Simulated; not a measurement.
# CO on Pt(100): change of the work function, part 2 of 5

Wanted: Δφ(θ) for CO/Pt(100), starting from the hollow site.

Plane-wave DFT, PBE, built-in PAW.

So far, work function, upper face (eV): step 2 (the clean slab) 5.65.

### Step 3. Adsorbate added, k-mesh 6×6×1, coverage 0.25 ML

System of this step: CO/Pt(100). The cell holds 18 atoms: 16 Pt, 1 C and 1 O. Cell: a = 5.544 Å, b = 5.544 Å, c = 25.894 Å, α = 90.0°, β = 90.0°, γ = 90.0°. Vacuum lies along c.

The clean slab as it ended is repeated in the plane and the adsorbate is set on one face; the cell's size fixes the coverage, and the k-mesh shrinks with it to keep the sampling density about even. Adsorbate and upper layers relax, since the dipole depends on the height.

Contents of input.yaml:

```yaml
crystal:
  lattice:
    - [5.5437171646, 0.0, 0.0]
    - [0.0, 5.5437171646, 0.0]
    - [0.0, 0.0, 25.8943862558]
  atoms:
    - { symbol: Pt, position: [0.25, 0.25, 0.3475656813] }
    - { symbol: Pt, position: [0.0, 0.0, 0.4232577629] }
    - { symbol: Pt, position: [0.25, 0.25, 0.5004510367] }
    - { symbol: Pt, position: [0.0, 0.0, 0.5764348192] }
    - { symbol: Pt, position: [0.25, 0.75, 0.3475656813] }
    - { symbol: Pt, position: [0.0, 0.5, 0.4232577629] }
    - { symbol: Pt, position: [0.25, 0.75, 0.5004510367] }
    - { symbol: Pt, position: [0.0, 0.5, 0.5764348192] }
    - { symbol: Pt, position: [0.75, 0.25, 0.3475656813] }
    - { symbol: Pt, position: [0.5, 0.0, 0.4232577629] }
    - { symbol: Pt, position: [0.75, 0.25, 0.5004510367] }
    - { symbol: Pt, position: [0.5, 0.0, 0.5764348192] }
    - { symbol: Pt, position: [0.75, 0.75, 0.3475656813] }
    - { symbol: Pt, position: [0.5, 0.5, 0.4232577629] }
    - { symbol: Pt, position: [0.75, 0.75, 0.5004510367] }
    - { symbol: Pt, position: [0.5, 0.5, 0.5764348192] }
    - { symbol: C, position: [0.25, 0.25, 0.6076369643] }
    - { symbol: O, position: [0.25, 0.25, 0.6524343187] }
kpoints:
  mp_grid: { grid: [6, 6, 1] }
hamiltonian:
  xc: pbe
scf:
  occupations: { method: fermi_dirac, width: 0.1 }
  convergence: { dr2_threshold: 1.0e-08 }
efield:
  axis: 3
  dipole_correction: true
  ramp_position: 0.97
  ramp_width: 0.06
relax:
  f_tol: 0.02
  max_steps: 60
  constraints: [{ sites: [0, 1, 4, 5, 8, 9, 12, 13] }]
output:
  bader: true
  dos: { projected: true, e_range: [-8, 4] }
  write_potential: true
  write_density: true
  volumetric_format: npy
  elf: true
```

Started as:

```console
dft run input.yaml --threads 4 --pin off --max-ram 12288MiB --backend cpu --events-out ev --progress --plain --runs-dir out
```

Numbers of over 12 decimals in the logs are rounded to 6 here.

Output:

```text
[...]
Crystal: 18 atoms, lattice volume = 795.807 Å³
Basis set: ecut = 420 eV, 15579 PW (Γ), exchange–correlation on 80×80×360 points (8 copies of the dense FFT grid, shifted against one another)
Bands: 179, of which v1, the nominal top of the filled ones, is band 149 counted from 1 (148 counted from 0)
Symmetry: 8 space group operations
[...]
k-points: 10 of 36
[...]
SCF iter   1: F=—  HF=-201179.462225 eV  |F-HF|=—  |Δ(HF+E_count)|=         —  Δρ=1.15e-2  dr2=1.59e1  ethr=1.77e-3  p=-0.189 e·Å  D=-4.29e-2 V/Å  ΔV_dip=1.11 eV  dr2_dipole=5.18e0  V_vac-E_F(+/−)=6.18/5.07 eV  ⟨swp⟩=7.7  Hψ=7659  notcnv=0  defer=78
[...]
SCF iter  14: F=-201179.172385 eV  HF=-201179.172385 eV  |F-HF|=7.92e-9  |Δ(HF+E_count)|=   6.16e-8  Δρ=2.07e-7  dr2=1.89e-9  ethr=3.36e-12  p=-0.085 e·Å  D=-1.93e-2 V/Å  ΔV_dip=0.50 eV  dr2_dipole=1.47e-10  V_vac-E_F(+/−)=6.16/5.66 eV  ⟨swp⟩=18.0  Hψ=12821  notcnv=0
SCF 1 converged in 14 iterations: F = -201179.172385 eV  dr2 = 1.89e-9
[...]
relax step   1: F+E_penalty+E_count = -201179.17238478 eV  Δ(F+E_penalty+E_count) = +0.000e0 eV  max|allowed force component| = 5.804e0 eV/Å  Δτ_max = 0.0000 Å  (14 SCF iters, accepted)
[...]
SCF iter  13: F=-201179.704583 eV  HF=-201179.704583 eV  |F-HF|=1.56e-8  |Δ(HF+E_count)|=   3.57e-8  Δρ=2.92e-7  dr2=1.05e-9  ethr=3.36e-12  p=-0.125 e·Å  D=-2.85e-2 V/Å  ΔV_dip=0.74 eV  dr2_dipole=4.18e-12  V_vac-E_F(+/−)=6.39/5.65 eV  ⟨swp⟩=15.4  Hψ=11848  notcnv=0
SCF 2 converged in 13 iterations: F = -201179.704583 eV  dr2 = 1.05e-9
relax step   2: F+E_penalty+E_count = -201179.70458322 eV  Δ(F+E_penalty+E_count) = -5.322e-1 eV  max|allowed force component| = 9.015e-1 eV/Å  Δτ_max = 0.1934 Å  (13 SCF iters, accepted)
[...]
SCF iter  12: F=-201179.893578 eV  HF=-201179.893578 eV  |F-HF|=1.18e-8  |Δ(HF+E_count)|=   4.19e-8  Δρ=4.71e-7  dr2=5.24e-9  ethr=3.36e-12  p=-0.138 e·Å  D=-3.14e-2 V/Å  ΔV_dip=0.81 eV  dr2_dipole=7.00e-11  V_vac-E_F(+/−)=6.48/5.66 eV  ⟨swp⟩=16.2  Hψ=13542  notcnv=0
SCF 3 converged in 12 iterations: F = -201179.893578 eV  dr2 = 5.24e-9
[...]
relax step   3: F+E_penalty+E_count = -201179.89357775 eV  Δ(F+E_penalty+E_count) = -1.890e-1 eV  max|allowed force component| = 1.037e0 eV/Å  Δτ_max = 0.1970 Å  (12 SCF iters, accepted)
[...]
relax step   4: F+E_penalty+E_count = -201179.92502898 eV  Δ(F+E_penalty+E_count) = -3.145e-2 eV  max|allowed force component| = 3.841e-1 eV/Å  Δτ_max = 0.0823 Å  (11 SCF iters, accepted)
[...]
relax step   5: F+E_penalty+E_count = -201179.92600218 eV  Δ(F+E_penalty+E_count) = -9.732e-4 eV  max|allowed force component| = 7.572e-2 eV/Å  Δτ_max = 0.0072 Å  (8 SCF iters, accepted)
SCF iter   1: F=—  HF=-201179.926837 eV  |F-HF|=—  |Δ(HF+E_count)|=         —  Δρ=1.10e-4  dr2=6.92e-5  ethr=3.83e-7  p=-0.128 e·Å  D=-2.91e-2 V/Å  ΔV_dip=0.75 eV  dr2_dipole=5.67e-6  V_vac-E_F(+/−)=6.42/5.66 eV  ⟨swp⟩=2.0  Hψ=2982  notcnv=0  defer=1
[...]
SCF iter   7: F=-201179.926062 eV  HF=-201179.926062 eV  |F-HF|=8.82e-9  |Δ(HF+E_count)|=   3.43e-8  Δρ=2.72e-7  dr2=1.72e-9  ethr=3.36e-12  p=-0.127 e·Å  D=-2.90e-2 V/Å  ΔV_dip=0.75 eV  dr2_dipole=1.06e-12  V_vac-E_F(+/−)=6.41/5.66 eV  ⟨swp⟩=8.6  Hψ=10515  notcnv=0
SCF 6 converged in 7 iterations: F = -201179.926062 eV  dr2 = 1.72e-9
relax step   6: F+E_penalty+E_count = -201179.92606153 eV  Δ(F+E_penalty+E_count) = -5.935e-5 eV  max|allowed force component| = 2.812e-3 eV/Å  Δτ_max = 0.0024 Å  (7 SCF iters, accepted)
NSCF: frozen V_eff on 10 k-points
[...]
SCF converged after 7 iterations
Free energy (F): -201179.926062 eV
[...]
Internal energy: -201179.056474 eV  (E = F + TS)
E sigma→0 (E₀):  -201179.491268 eV
Entropy (-TS):   -0.869587 eV (-48.310 meV/atom)
Fermi energy:    3.116086 eV
Dipole field:    D = -0.028967 V/Å  (p = -0.127394 e·Å, saw-weighted, corrected)
Work function:   Φ+ = 6.4148 eV   Φ− = 5.6647 eV
[...]
--- Forces (eV/Å), atoms counted from 1 ---
  atom   1  Pt    -0.00000000     0.00000000    -0.23566612
  atom   2  Pt    -0.08351051    -0.08351051     0.08086871
  atom   3  Pt     0.00000000     0.00000000     0.00176245
  atom   4  Pt     0.00132907     0.00132907     0.00004366
  atom   5  Pt     0.00000000     0.00000000    -0.03529641
  atom   6  Pt    -0.08351051     0.08351051     0.08086871
  atom   7  Pt     0.00000000     0.00000000    -0.00153698
  atom   8  Pt     0.00132907    -0.00132907     0.00004366
  atom   9  Pt     0.00000000     0.00000000    -0.03529641
  atom  10  Pt     0.08351051    -0.08351051     0.08086871
  atom  11  Pt    -0.00000000     0.00000000    -0.00153698
  atom  12  Pt    -0.00132907     0.00132907     0.00004366
  atom  13  Pt    -0.00000000     0.00000000    -0.01652340
  atom  14  Pt     0.08351051     0.08351051     0.08086871
  atom  15  Pt     0.00000000     0.00000000     0.00171021
  atom  16  Pt    -0.00132907    -0.00132907     0.00004366
  atom  17  C      0.00000000     0.00000000     0.00154516
  atom  18  O      0.00000000     0.00000000    -0.00281154
  max |Σ_I F_I| component: 5.04e-7 eV/Å
--- Band table (eV; the first three rows and the last of 10) ---
  k-point 0: bands = [... 145 lower, 3.2231, 3.3079, 3.3079, 3.6690, 3.6889, 3.7260, 4.0899, 4.1657, ... 26 higher]
  k-point 1: bands = [... 145 lower, 3.0884, 3.1089, 3.2842, 3.3081, 3.3792, 3.4405, 3.6070, 3.6825, ... 26 higher]
  k-point 2: bands = [... 145 lower, 2.9717, 3.0476, 3.0767, 3.1087, 3.1512, 3.2577, 3.3584, 3.3788, ... 26 higher]
  k-point 9: bands = [... 145 lower, 2.2720, 2.3107, 2.3107, 3.0454, 3.0454, 3.1058, 3.1717, 3.1736, ... 26 higher]
--- Relaxed structure (6 steps of the walk, 6 accepted, 0 SCFs on fresh bases) ---
  F+E_penalty+E_count = -201179.92606153 eV   max|allowed force component| = 2.812e-3 eV/Å
  atoms:
    - { symbol: Pt, position: [0.25, 0.25, 0.3475656813] }
    - { symbol: Pt, position: [0.0, 0.0, 0.4232577629] }
    - { symbol: Pt, position: [0.25, 0.25, 0.499304] }
    - { symbol: Pt, position: [0.00216635, 0.00216635, 0.579502] }
    - { symbol: Pt, position: [0.25, 0.75, 0.3475656813] }
    - { symbol: Pt, position: [0.0, 0.5, 0.4232577629] }
    - { symbol: Pt, position: [0.25, 0.75, 0.500606] }
    - { symbol: Pt, position: [0.00216635, 0.497834, 0.579502] }
    - { symbol: Pt, position: [0.75, 0.25, 0.3475656813] }
    - { symbol: Pt, position: [0.5, 0.0, 0.4232577629] }
    - { symbol: Pt, position: [0.75, 0.25, 0.500606] }
    - { symbol: Pt, position: [0.497834, 0.00216635, 0.579502] }
    - { symbol: Pt, position: [0.75, 0.75, 0.3475656813] }
    - { symbol: Pt, position: [0.5, 0.5, 0.4232577629] }
    - { symbol: Pt, position: [0.75, 0.75, 0.503662] }
    - { symbol: Pt, position: [0.497834, 0.497834, 0.579502] }
    - { symbol: C, position: [0.25, 0.25, 0.623931] }
    - { symbol: O, position: [0.25, 0.25, 0.670077] }
--- Bader charges: 18 sites ---
  site symbol  charge [e]  shift [e]
     0     Pt     -0.0494     0.0000
     1     Pt      0.0545     0.0000
     2     Pt      0.0475     0.0000
     3     Pt      0.0326     0.0009
     4     Pt     -0.0487     0.0000
     5     Pt      0.0545     0.0000
     6     Pt      0.0367     0.0000
     7     Pt      0.0326     0.0009
     8     Pt     -0.0487     0.0000
     9     Pt      0.0545     0.0000
    10     Pt      0.0367     0.0000
    11     Pt      0.0326     0.0009
    12     Pt     -0.0471     0.0000
    13     Pt      0.0545     0.0000
    14     Pt     -0.0206     0.0000
    15     Pt      0.0326     0.0009
    16      C      0.7646     0.0004
    17      O     -1.0193     0.0042
  estimated error of the sums over rays = 3.0e-4 e
```

Run time: 5.5 min. Hardware: 4 threads of Arm Neoverse V1, shared host; peak memory 3.5 GiB; 22 min of CPU time.

Relaxation path:

```csv
step,energy less that of the first step (eV),largest force component (eV/Å)
1,0.0000,5.8042
2,-0.5322,0.9015
3,-0.7212,1.0368
4,-0.7526,0.3841
5,-0.7536,0.0757
6,-0.7537,0.0028
```

Forces are held to the 8 operations that the run works with; a distortion that breaks them can't arise in this run.

The atoms that moved most (Å):

| atom | dx | dy | dz | length |
| --- | --- | --- | --- | --- |
| O18 | 0.000 | 0.000 | 0.457 | 0.457 |
| C17 | 0.000 | 0.000 | 0.422 | 0.422 |
| Pt15 | 0.000 | 0.000 | 0.083 | 0.083 |
| Pt4 | 0.012 | 0.012 | 0.079 | 0.081 |
| Pt12 | -0.012 | 0.012 | 0.079 | 0.081 |
| Pt8 | 0.012 | -0.012 | 0.079 | 0.081 |
| Pt16 | -0.012 | -0.012 | 0.079 | 0.081 |
| Pt3 | 0.000 | 0.000 | -0.030 | 0.030 |

Final coordinates:

```xyz
18
Lattice="5.5437 0.0000 0.0000 0.0000 5.5437 0.0000 0.0000 0.0000 25.8944" Properties=species:S:1:pos:R:3
Pt    1.3859    1.3859    9.0000
Pt    0.0000    0.0000   10.9600
Pt    1.3859    1.3859   12.9292
Pt    0.0120    0.0120   15.0058
Pt    1.3859    4.1578    9.0000
Pt    0.0000    2.7719   10.9600
Pt    1.3859    4.1578   12.9629
Pt    0.0120    2.7598   15.0058
Pt    4.1578    1.3859    9.0000
Pt    2.7719    0.0000   10.9600
Pt    4.1578    1.3859   12.9629
Pt    2.7598    0.0120   15.0058
Pt    4.1578    4.1578    9.0000
Pt    2.7719    2.7719   10.9600
Pt    4.1578    4.1578   13.0420
Pt    2.7598    2.7598   15.0058
C     1.3859    1.3859   16.1563
O     1.3859    1.3859   17.3512
```

This step gave:

```
energy at zero smearing        : -201179.4913 eV
work function, upper face      : 6.415 eV
work function, lower face      : 5.665 eV
dipole along the normal        : -0.1274 e·Å
step between the vacuum levels : 0.7501 eV
```

Running mean over 1.96 Å of the planar mean; the ramp of the sawtooth is left out. Electron's electrostatic potential energy less the Fermi level against z:

```
z (Å)  electron's electrostatic potential energy less the Fermi level (eV)
  3.5                                                                 5.66
  4.0                                                                 5.66
  4.5                                                                 5.66
  5.0                                                                 5.66
  5.5                                                                 5.65
  6.0                                                                 5.62
  6.5                                                                 5.50
  7.0                                                                 4.96
  7.5                                                                 2.60
  8.0                                                                -3.03
  8.5                                                                -8.79
  9.0                                                                -11.3
  9.5                                                                -11.8
 10.0                                                                -12.0
 10.5                                                                -12.1
 11.0                                                                -12.1
 11.5                                                                -11.8
 12.0                                                                -11.5
 12.5                                                                -11.8
 13.0                                                                -11.9
 13.5                                                                -11.5
 14.0                                                                -11.1
 14.5                                                                -11.4
 15.0                                                                -11.8
 15.5                                                                -10.1
 16.0                                                                -4.83
 16.5                                                                0.439
 17.0                                                                 3.11
 17.5                                                                 4.51
 18.0                                                                 5.25
 18.5                                                                 5.97
 19.0                                                                 6.35
 19.5                                                                 6.41
 20.0                                                                 6.41
 20.5                                                                 6.41
 21.0                                                                 6.41
 21.5                                                                 6.41
 22.0                                                                 6.41
 22.5                                                                 6.41
```

The density of states has structure finer than the step of the table below, so its rows give means over 0.25 eV, whole bins alone (the curve runs from -8 to 1.98 eV). Peaks (eV: height): -4.030: 41.5, -3.760: 40.5, -3.310: 42.7, -3.190: 45.7, -2.950: 40.6, -2.140: 42.8, -2.080: 39.2.

Density of states against energy, zero at the Fermi level; means over each step:

```csv
energy (eV),density of states (states/eV a cell)
-7.75,1.39
-7.50,1.80
-7.25,4.82
-7.00,5.65
-6.75,11.4
-6.50,15.9
-6.25,16.9
-6.00,16.8
-5.75,19.8
-5.50,20.3
-5.25,21.3
-5.00,20.9
-4.75,15.8
-4.50,20.1
-4.25,22.7
-4.00,24.3
-3.75,24.1
-3.50,21.8
-3.25,37.0
-3.00,28.1
-2.75,22.0
-2.50,16.7
-2.25,32.2
-2.00,25.7
-1.75,24.0
-1.50,24.8
-1.25,31.7
-1.00,26.5
-0.75,29.8
-0.50,28.1
-0.25,25.4
0.00,29.5
0.25,16.2
0.50,10.4
0.75,6.28
1.00,5.82
1.25,5.41
1.50,4.34
1.75,5.96
```

Projected DOS per atom over height of the atomic layer and energy from the Fermi level. Layers: Pt4 Pt4 Pt4 Pt4 C O from below.

Ten even steps from '_' (0.03 states/eV) to '@' (3.06 states/eV), each cell a mean:
```
____________
____________
..__________
::::::..____
++**++==____
**++==++____
##--==**__..
**--==**__..
++----++__..
##--==##____
++----++__::
**##**++____
--==++==____
--==++==____
------::__..
--==++--..::
--++==::____
::++==__....
..--::..**@@
__......----
____________
____________
```
Columns: height of the atomic layer (Å) from 9 to 17.4 (not evenly spaced); rows upwards: energy from the Fermi level (eV) from -7.96 to 1.95.

Valence density in the ca plane at fractional y = 0.250, with atoms of Pt and C and O within 0.2 Å of it. It is the smooth field of the valence electrons, not physical close to the nuclei.

Values in units of 1e0 e/Å³, 8 rows by 16 columns, each cell a mean:
```
1.4 0.4 0.3 0.4 1.4 0.4 0.3 0.1 0.0 0.0 0.0 0.0 0.0 0.0 0.0 0.0
8.3 1.6 0.2 1.6 8.2 1.2 0.1 0.1 0.0 0.0 0.0 0.0 0.0 0.0 0.0 0.0
6.2 1.2 0.2 1.2 6.1 0.9 0.2 0.1 0.0 0.0 0.0 0.0 0.0 0.0 0.0 0.0
0.7 0.3 0.3 0.3 0.7 0.3 0.3 0.1 0.0 0.0 0.0 0.0 0.0 0.0 0.0 0.0
1.4 0.4 0.3 0.5 1.4 0.3 0.3 0.4 0.4 0.2 0.0 0.0 0.0 0.0 0.0 0.0
8.3 1.6 0.2 1.8 8.1 1.1 0.3 1.5 4.0 1.6 0.0 0.0 0.0 0.0 0.0 0.0
6.2 1.2 0.2 1.4 6.1 0.8 0.3 1.2 2.7 1.1 0.0 0.0 0.0 0.0 0.0 0.0
0.7 0.3 0.3 0.3 0.7 0.3 0.3 0.3 0.2 0.1 0.0 0.0 0.0 0.0 0.0 0.0
```
Columns run along c (16.0 Å, from fractional 0.34 to 0.96 of the cell), rows up along a (5.5 Å). Atoms in or near the plane, at fractional coordinates: Pt at (0.35, 0.25), Pt at (0.50, 0.25), Pt at (0.35, 0.75), Pt at (0.50, 0.75), C at (0.62, 0.25), O at (0.67, 0.25).

Electrostatic potential energy in the ca plane at fractional y = 0.250, with atoms of Pt and C and O within 0.2 Å of it. With pseudopotentials it is smooth inside the atoms' cores, unlike the true potential.

Ten even steps from '0' (-71 eV) to '9' (9 eV), each cell a mean:
```
88899999999888999999999999999999999999999999
53579999987435899999999999999999999999999999
10158999984001689999999999999999999999999999
00048999972000589999999999999999999999999999
10158999984002689999999999999999999999999999
54589999987446899999999999999999999999999999
88899999999888999999999999999999999999999999
98999999999989999999999999999999999999999999
76789999998667899999889999999999999999999999
21368999985214799997557668999999999999999999
00048999972001689985113325999999999999999999
00048999972001689985114325999999999999999999
21368999985214799998557668999999999999999999
76789999998767899999899999999999999999999999
98999999999989999999999999999999999999999999
```
Columns run along c (16.0 Å, from fractional 0.34 to 0.96 of the cell; values clipped at the 3rd and 97th percentile), rows up along a (5.5 Å). Atoms in or near the plane, at fractional coordinates: Pt at (0.35, 0.25), Pt at (0.50, 0.25), Pt at (0.35, 0.75), Pt at (0.50, 0.75), C at (0.62, 0.25), O at (0.67, 0.25).

ELF in the ca plane at fractional y = 0.250, with atoms of Pt and C and O within 0.2 Å of it. It is the smooth field of the valence electrons, not physical close to the nuclei.

Ten even steps from '0' (0.00) to '9' (0.86), each cell a mean:
```
23333222232222332222332210000000000000000000
23455432222223554322222110000000000000000000
24677643211236776422111100000000000000000000
34777753111247777532111100000000000000000000
24677643211236776422211100000000000000000000
23455432222223554322222110000000000000000000
23333222232222332222332210000000000000000000
23333222333222332222333321134310000000000000
23344322222223443222235654588631000000000000
23567542222235675321148767899852000000000000
34677753111247777521158338669962000000000000
34677753111247777421158338769962000000000000
23566532222235665321148767899852000000000000
23344322222223343222235654578631000000000000
23333222333222332222333321133310000000000000
```
Columns run along c (16.0 Å, from fractional 0.29 to 0.91 of the cell), rows up along a (5.5 Å). Atoms in or near the plane, at fractional coordinates: Pt at (0.35, 0.25), Pt at (0.50, 0.25), Pt at (0.35, 0.75), Pt at (0.50, 0.75), C at (0.62, 0.25), O at (0.67, 0.25).

The relaxation took 6 steps and lowered the energy by 0.75 eV; the largest force on the free atoms ends at 0.0028 eV/Å.

By hand: a sheet of dipoles makes a step −p/(ε₀A) in the electron's potential. With e/ε₀ = 180.95 V·Å, p = -0.1274 e·Å and A = 30.73 Å², that is −180.95 × (-0.1274) / 30.73 = +0.750 eV, and the two vacuum levels of the run differ by +0.750 eV.

The covered face has 6.41 eV, +0.77 eV against the clean one; the bare back face has moved by +0.02 eV, a measure of how thin the slab is.

(Continued in part 3 of 5.)

[Logs are printed without paths, hosts, clocks, repeated set-up lines and the standing remarks that a program may print on its own settings, such as how far it seeks lower states.]

[Hosts, paths, dates, database ids (printed as entryN), source tags and the programs' standing remarks are cut or masked in the printed files.]

[Maps of the electrostatic potential energy from the program leave out the sawtooth potential of an applied field or a dipole correction, so their vacuum need not be flat; planar profiles and work functions include it.]

[The density of states shown here was stored with 400 of the rows of the run's finer table, so its peaks can read low, often by over a quarter, or be missed, and its means over a window can be off by a tenth or more.]
